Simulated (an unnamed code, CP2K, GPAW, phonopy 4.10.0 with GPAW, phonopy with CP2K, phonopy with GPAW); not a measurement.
# BaAl3 (Pm-3m): modes at Γ in several programs

Wanted: relaxed cell and Γ modes of BaAl3 (Pm-3m), from more than one program.

Calculated with the unnamed code; DFT PBEsol, scalar-relativistic, plane waves, PAW (first level).

This is a report of a sequence of runs, with most program output left out.

The structure was built from a prototype and need not be the compound's stable phase.

## 1. The starting structure

The structure is cubic, space group Pm-3m (No. 221). Conventional cell: a = 4.762 Å, b = 4.762 Å, c = 4.762 Å, α = 90.00°, β = 90.00°, γ = 90.00°. Ba has 12 Al at 3.37 Å nearest. Nearest to Al lie 4 Ba at 3.37 Å and 8 Al at 3.37 Å. Farther neighbours are not listed.

## 2. A probe with smearing

A cheap run with smearing and empty bands tells whether the crystal has a gap, which sets the smearing width and the k meshes later on.

Contents of input.yaml:

```yaml
crystal:
  lattice:
    - [4.76220316, 0.0, 0.0]
    - [0.0, 4.76220316, 0.0]
    - [0.0, 0.0, 4.76220316]
  atoms:
    - { symbol: Ba, position: [0.0, 0.0, 0.0] }
    - { symbol: Al, position: [0.0, 0.5, 0.5] }
    - { symbol: Al, position: [0.5, 0.0, 0.5] }
    - { symbol: Al, position: [0.5, 0.5, 0.0] }
kpoints:
  mp_grid: { grid: [4, 4, 4] }
hamiltonian:
  xc: pbesol
scf:
  occupations: { method: gaussian, width: 0.1 }
output:
  forces: true
  stress: true
  eigenvalues: true
```

Launch:

```bash
dft run input.yaml --threads 2 --pin off --max-ram 5120MiB --backend cpu --events-out ev --progress --plain --runs-dir out
```

Run time: 0.77 s. Hardware: 2 threads of Arm Neoverse V1, shared host; peak memory 0.31 GiB.

Numbers from this step:

```yaml
pressure: -3.596 GPa
volume_per_atom: 27.00 Å³
gap_on_the_k_mesh: 0 eV
```

No gap opens on this mesh, so smearing is kept; the start stands at -3.6 GPa.

## 3. Relaxation

Harmonic phonons need atoms free of forces, and the cell at zero pressure is wanted, so the reference level first brings cell and atoms to rest.

input.yaml, as its differences from that of step 2:

```diff
@@ -11,3 +11,3 @@
 kpoints:
-  mp_grid: { grid: [4, 4, 4] }
+  mp_grid: { grid: [8, 8, 8] }
 hamiltonian:
@@ -20 +20,6 @@
   eigenvalues: true
+relax:
+  adjacent_minimum: "off"
+  f_tol: 0.005
+  max_steps: 80
+  cell: { stress_tol: 0.05 }
```

Elapsed: 8.4 s, on 2 threads; peak memory 0.38 GiB; 16 s of CPU time.

The steps of the relaxation:

| step | energy less that of the first step (eV) | largest force component (eV/Å) | pressure (GPa) | volume (Å³) |
| --- | --- | --- | --- | --- |
| 1 | 0.0000 | 0.0000 | -3.46 | 108.00 |
| 2 | -0.1218 | 0.0000 | -0.43 | 98.72 |
| 3 | -0.1233 | 0.0000 | 0.09 | 97.52 |
| 4 | -0.1233 | 0.0000 | 0.00 | 97.73 |
| 5* | -0.1225 | 0.0000 | -0.02 | 97.73 |

Relaxation steps marked * repeat the geometry before them on a plane-wave basis chosen anew for their cell, so energy and pressure can jump there.

Forces are held to the 48 operations that the run works with; a distortion that breaks them can't arise in this run.

| conventional cell, symmetrised | before | after | change |
| --- | --- | --- | --- |
| a (Å) | 4.762 | 4.606 | -3.3 % |
| b (Å) | 4.762 | 4.606 | -3.3 % |
| c (Å) | 4.762 | 4.606 | -3.3 % |
| volume (Å³/atom) | 27.00 | 24.43 | -9.5 % |

The relaxed structure:

```cif
data_structure
_symmetry_space_group_name_H-M 'P 1'
_symmetry_Int_Tables_number 1
_cell_length_a 4.6062
_cell_length_b 4.6062
_cell_length_c 4.6062
_cell_angle_alpha 90.000
_cell_angle_beta 90.000
_cell_angle_gamma 90.000
_cell_volume 97.73
loop_
_atom_site_label
_atom_site_type_symbol
_atom_site_fract_x
_atom_site_fract_y
_atom_site_fract_z
_atom_site_occupancy
Ba1 Ba 0.00000 0.00000 0.00000 1
Al2 Al 0.00000 0.50000 0.50000 1
Al3 Al 0.50000 0.00000 0.50000 1
Al4 Al 0.50000 0.50000 0.00000 1
```

Worked out from the results:

* pressure: -0.01925 GPa
* volume per atom: 24.43 Å³

## 4. Relaxing the cell and atoms

The search is taken up again from its last cell.

input.yaml, the sections that differ from step 3:

```yaml
crystal:
  lattice:
    - [4.6061871859, 0.0, 0.0]
    - [0.0, 4.6061871859, 0.0]
    - [0.0, 0.0, 4.6061871859]
  atoms:
    - { symbol: Ba, position: [0.0, 0.0, 0.0] }
    - { symbol: Al, position: [0.0, 0.5, 0.5] }
    - { symbol: Al, position: [0.5, 0.0, 0.5] }
    - { symbol: Al, position: [0.5, 0.5, 0.0] }
output:
  forces: true
  stress: true
  eigenvalues: true
  write_density: true
  write_potential: true
  elf: true
  volumetric_format: npy
# kpoints, hamiltonian, scf, relax: as in step 3
```

Run time: 3.7 s. Hardware: 2 threads; peak memory 0.37 GiB.

Little changed from the start: no atom moved by 0.005 Å and no cell edge by 0.1 %.

## 5. Tight relaxation

Linear response wants forces and stress near zero, so the relaxation is tightened. Mesh or smearing change with it, which can move the cell a little.

input.yaml, the sections that differ from step 4:

```yaml
scf:
  occupations: { method: methfessel_paxton, width: 0.15 }
output:
  forces: true
  stress: true
  eigenvalues: true
relax:
  adjacent_minimum: "off"
  f_tol: 0.001
  max_steps: 60
  cell: { stress_tol: 0.01 }
# crystal, kpoints, hamiltonian: as in step 4
```

Elapsed: 4.8 s, on 2 threads; peak memory 0.37 GiB.

Little changed from the start: no atom moved by 0.005 Å and no cell edge by 0.1 %.

Numbers from this step:

```
pressure        : 0.001374 GPa
volume per atom : 24.42 Å³
```

The pressure is down to 0.001 GPa, small enough for phonons.

## 6. Linear response in the unnamed code

Linear response needs no supercell and no finite shift, so it serves as the reference.

Contents of input.yaml:

```yaml
crystal:
  lattice:
    - [4.6056243419, 0.0, 0.0]
    - [0.0, 4.6056243419, 0.0]
    - [0.0, 0.0, 4.6056243419]
  atoms:
    - { symbol: Ba, position: [0.0, 0.0, 0.0] }
    - { symbol: Al, position: [0.0, 0.5, 0.5] }
    - { symbol: Al, position: [0.5, 0.0, 0.5] }
    - { symbol: Al, position: [0.5, 0.5, 0.0] }
kpoints:
  mp_grid: { grid: [8, 8, 8] }
hamiltonian:
  xc: pbesol
scf:
  occupations: { method: fermi_dirac, width: 0.1 }
output:
  eigenvalues: true
phonons:
  method: dfpt
```

The job ended after 28 s (2 threads; peak memory 0.96 GiB).

Worked out from the results:

```yaml
sum_rule_residual_before_enforcement: 1.03e-4 eV/Å²
highest_optical_zone_centre_mode_no_lo_to_term: 204.6 cm⁻¹
lowest_optical_zone_centre_mode: -67.3 cm⁻¹
```

No LO-TO term; unit eigenvectors of the mass-weighted matrix. Modes at Γ, with each element's share of the kinetic energy (negative means imaginary):

| mode | frequency (cm⁻¹) | symmetry | Ba % | Al % |
| --- | --- | --- | --- | --- |
| 1 | -67.3 | T1u | 5 | 95 |
| 2 | -67.3 | T1u | 5 | 95 |
| 3 | -67.3 | T1u | 5 | 95 |
| 4 | 0.0 | T1u | 63 | 37 |
| 5 | 0.0 | T1u | 63 | 37 |
| 6 | 0.0 | T1u | 63 | 37 |
| 7 | 158.9 | T2u | 0 | 100 |
| 8 | 158.9 | T2u | 0 | 100 |
| 9 | 158.9 | T2u | 0 | 100 |
| 10 | 204.6 | T1u | 32 | 68 |
| 11 | 204.6 | T1u | 32 | 68 |
| 12 | 204.6 | T1u | 32 | 68 |

Displacements in mode 1 (-67.3 cm⁻¹), the largest set to 1:
```
Ba1  0.00 -0.11  0.03
Al2  0.00 -0.22  0.06
Al3  0.00  1.00  0.06
Al4  0.00 -0.22 -0.28
```

Displacements in mode 10 (204.6 cm⁻¹), the largest set to 1:
```
Ba1  0.00 -0.43 -0.16
Al2  0.00  1.00  0.37
Al3  0.00  0.20  0.37
Al4  0.00  1.00  0.08
```

The lowest optical mode at Γ is imaginary, 67i cm⁻¹.

## 7. Relaxing the cell, GPAW LDA

A level has its own equilibrium cell, which is sought here; levels that aren't relaxed below take the first one's cell. Plane waves don't move with the atoms and converge with the cutoff; the PAW setups add fixed atomic parts.

This step: DFT LDA, scalar-relativistic, plane waves, GPAW PAW setups (GPAW 26.7.0).

Contents of relax.py:

```python
import os
import numpy as np
from ase.io import read, write
from gpaw import GPAW, PW, FermiDirac
from ase.constraints import FixSymmetry
from ase.optimize import BFGS
from ase.filters import FrechetCellFilter

def calculator(label):
    return GPAW(mode=PW(400), xc='LDA', kpts={'size': (8, 8, 8), 'gamma': True}, occupations=FermiDirac(0.1),
                convergence={'forces': 1e-4, 'density': 1e-7}, maxiter=200, txt=label + '.txt')

atoms = read('POSCAR')
atoms.set_constraint(FixSymmetry(atoms, symprec=1e-3))
atoms.calc = calculator('relax')
opt = BFGS(FrechetCellFilter(atoms), trajectory='relax.traj')
if not opt.run(fmax=0.002, steps=80):
    raise RuntimeError('relaxation not converged')
print('cell', atoms.cell.cellpar().round(4), 'volume per atom', round(atoms.get_volume() / len(atoms), 4))
```

Contents of POSCAR:

```
Ba Al
 1.0000000000000000
     4.6056243419181460    0.0000000000000000    0.0000000000000000
     0.0000000000000000    4.6056243419181460    0.0000000000000000
     0.0000000000000000    0.0000000000000000    4.6056243419181460
 Ba  Al 
   1   3
Direct
 -0.0000000000000000  0.0000000000000000  0.0000000000000000
  0.0000000000000000  0.5000000000000000  0.5000000000000000
  0.5000000000000000 -0.0000000000000000  0.5000000000000000
  0.5000000000000000  0.5000000000000000  0.0000000000000000
```

Launch:

```bash
mpirun -n 2 gpaw python relax.py
```

The steps of the relaxation:

| step | energy less that of the first step (eV) | volume (Å³) |
| --- | --- | --- |
| 1 | 0.0000 | 97.69 |
| 2 | -0.0005 | 97.58 |
| 3 | -0.0038 | 95.96 |

| conventional cell, symmetrised | before | after | change |
| --- | --- | --- | --- |
| a (Å) | 4.606 | 4.578 | -0.6 % |
| b (Å) | 4.606 | 4.578 | -0.6 % |
| c (Å) | 4.606 | 4.578 | -0.6 % |
| volume (Å³/atom) | 24.42 | 23.99 | -1.8 % |

The relaxed structure:

```cif
data_structure
_symmetry_space_group_name_H-M 'P 1'
_symmetry_Int_Tables_number 1
_cell_length_a 4.5783
_cell_length_b 4.5783
_cell_length_c 4.5783
_cell_angle_alpha 90.000
_cell_angle_beta 90.000
_cell_angle_gamma 90.000
_cell_volume 95.96
loop_
_atom_site_label
_atom_site_type_symbol
_atom_site_fract_x
_atom_site_fract_y
_atom_site_fract_z
_atom_site_occupancy
Ba1 Ba 0.00000 0.00000 0.00000 1
Al2 Al 0.00000 0.50000 0.50000 1
Al3 Al 0.50000 0.00000 0.50000 1
Al4 Al 0.50000 0.50000 0.00000 1
```

Worked out from the results:

| Property | Result |
| --- | --- |
| volume per atom | 23.99 Å³ |

Its volume is 1.8 % below that of the first level.

## 8. Displaced cells, GPAW LDA (own cell)

At the zone centre all cells move alike, so single atoms of the unit cell are moved, by 0.02 Å along the few directions that symmetry leaves unlike.

Contents of forces.py:

```python
import os
import numpy as np
from ase.io import read, write
from gpaw import GPAW, PW, FermiDirac
from glob import glob
from ase.parallel import parprint, world

def calculator(label):
    return GPAW(mode=PW(400), xc='LDA', kpts={'size': (8, 8, 8), 'gamma': True}, occupations=FermiDirac(0.1),
                convergence={'forces': 1e-4, 'density': 1e-7}, maxiter=200, txt=label + '.txt')

forces = []
for name in sorted(glob('POSCAR-*')):
    atoms = read(name, format='vasp')
    atoms.calc = calculator(name.replace('POSCAR', 'disp'))
    forces.append(atoms.get_forces())
    parprint(name, 'energy', round(atoms.get_potential_energy(), 6), 'eV  largest force', round(float(abs(forces[-1]).max()), 5), 'eV/A', flush=True)
if world.rank == 0:
    np.save('forces.npy', np.array(forces))
```

Contents of POSCAR:

```
Ba Al
 1.0000000000000000
     4.5782901999999988    0.0000000000000000    0.0000000000000000
     0.0000000000000000    4.5782901999999988    0.0000000000000000
     0.0000000000000000    0.0000000000000000    4.5782901999999988
 Ba  Al 
   1   3
Direct
  0.0000000000000000  0.0000000000000000  0.0000000000000000
  0.0000000000000000  0.5000000000000000  0.5000000000000000
  0.5000000000000000  0.0000000000000000  0.5000000000000000
  0.5000000000000000  0.5000000000000000  0.0000000000000000
```

Contents of displace.py:

```python
import phonopy
from phonopy.interface.calculator import read_crystal_structure, write_supercells_with_displacements

cell, info = read_crystal_structure('POSCAR', interface_mode='vasp')
ph = phonopy.Phonopy(cell, supercell_matrix=[1, 1, 1], primitive_matrix='P')
ph.generate_displacements(distance=0.02)
write_supercells_with_displacements('vasp', ph.supercell, ph.supercells_with_displacements)
ph.save('phonopy_disp.yaml')
print(len(ph.supercells_with_displacements), 'displaced supercells of', len(ph.supercell), 'atoms')
```

Launch:

```bash
python displace.py
mpirun -n 2 gpaw python forces.py
```

The largest force components lie between 0.045 and 0.14 eV/Å.

## 9. From forces to phonons, GPAW LDA (own cell)

Forces over shifts give the constants, symmetry fills in the rest, and the drift of the forces is removed so that the acoustic modes vanish at Γ.

Contents of phonons.py:

```python
import numpy as np
import phonopy

ph = phonopy.load('phonopy_disp.yaml', produce_fc=False, is_nac=False)
f = np.load('forces.npy')
ph.forces = f - f.mean(axis=1, keepdims=True)
ph.produce_force_constants()
ph.symmetrize_force_constants()
ph.run_qpoints([[0, 0, 0]])
print('THz', np.round(ph.qpoints.frequencies[0], 3))
ph.set_irreps([0, 0, 0], degeneracy_tolerance=0.05)
ph.show_irreps()
```

Launch:

```bash
python phonons.py
```

Numbers from this step:

```
highest optical zone-centre mode (no LO-TO term) : 207.8 cm⁻¹
lowest optical zone-centre mode                  : -71.27 cm⁻¹
```

No LO-TO term; unit eigenvectors of the mass-weighted matrix. The modes at Γ (shares of kinetic energy by element, %) (negative means imaginary):

| mode | frequency (cm⁻¹) | symmetry | Ba % | Al % |
| --- | --- | --- | --- | --- |
| 1 | -71.3 | T1u | 5 | 95 |
| 2 | -71.3 | T1u | 5 | 95 |
| 3 | -71.3 | T1u | 5 | 95 |
| 4 | 0.0 | T1u | 63 | 37 |
| 5 | 0.0 | T1u | 63 | 37 |
| 6 | 0.0 | T1u | 63 | 37 |
| 7 | 159.2 | T2u | 0 | 100 |
| 8 | 159.2 | T2u | 0 | 100 |
| 9 | 159.2 | T2u | 0 | 100 |
| 10 | 207.9 | T1u | 32 | 68 |
| 11 | 207.9 | T1u | 32 | 68 |
| 12 | 207.9 | T1u | 32 | 68 |

The highest optical mode goes from 205 cm⁻¹ in the first level to 208 cm⁻¹, in a cell 1.8 % smaller, which alone would push it that way.

## 10. Side by side: unnamed-code PBEsol and GPAW LDA 400 (own cell)

Both runs label their modes, so like is set beside like.

Worked out from the results:

```yaml
root_mean_square_difference: 3 cm⁻¹
largest_difference: 4 cm⁻¹
```

Optical modes, paired by symmetry label. Frequencies side by side, by row:

| q (reciprocal lattice) | mode | unnamed-code PBEsol (cm⁻¹) | GPAW LDA 400 (own cell) (cm⁻¹) |
| --- | --- | --- | --- |
| 0 0 0 | 1 | -67.3 | -71.3 |
| 0 0 0 | 2 | -67.3 | -71.3 |
| 0 0 0 | 3 | -67.3 | -71.3 |
| 0 0 0 | 7 | 158.9 | 159.2 |
| 0 0 0 | 8 | 158.9 | 159.2 |
| 0 0 0 | 9 | 158.9 | 159.2 |
| 0 0 0 | 10 | 204.6 | 207.9 |
| 0 0 0 | 11 | 204.6 | 207.9 |
| 0 0 0 | 12 | 204.6 | 207.9 |

The largest difference on the solved modes is 4.0 cm⁻¹, 2.0 % of the first level's highest frequency, on a mode that goes from 67i to 71i cm⁻¹.

(Part 1 of 2 ends here.)

[Host names and launcher messages were left out of these logs when they were recorded.]

[Logs are printed without paths, hosts, clocks, repeated set-up lines and the standing remarks that a program may print on its own settings, such as how far it seeks lower states.]

[Hosts, paths, dates, database ids (printed as entryN), source tags and the programs' standing remarks are cut or masked in the printed files.]
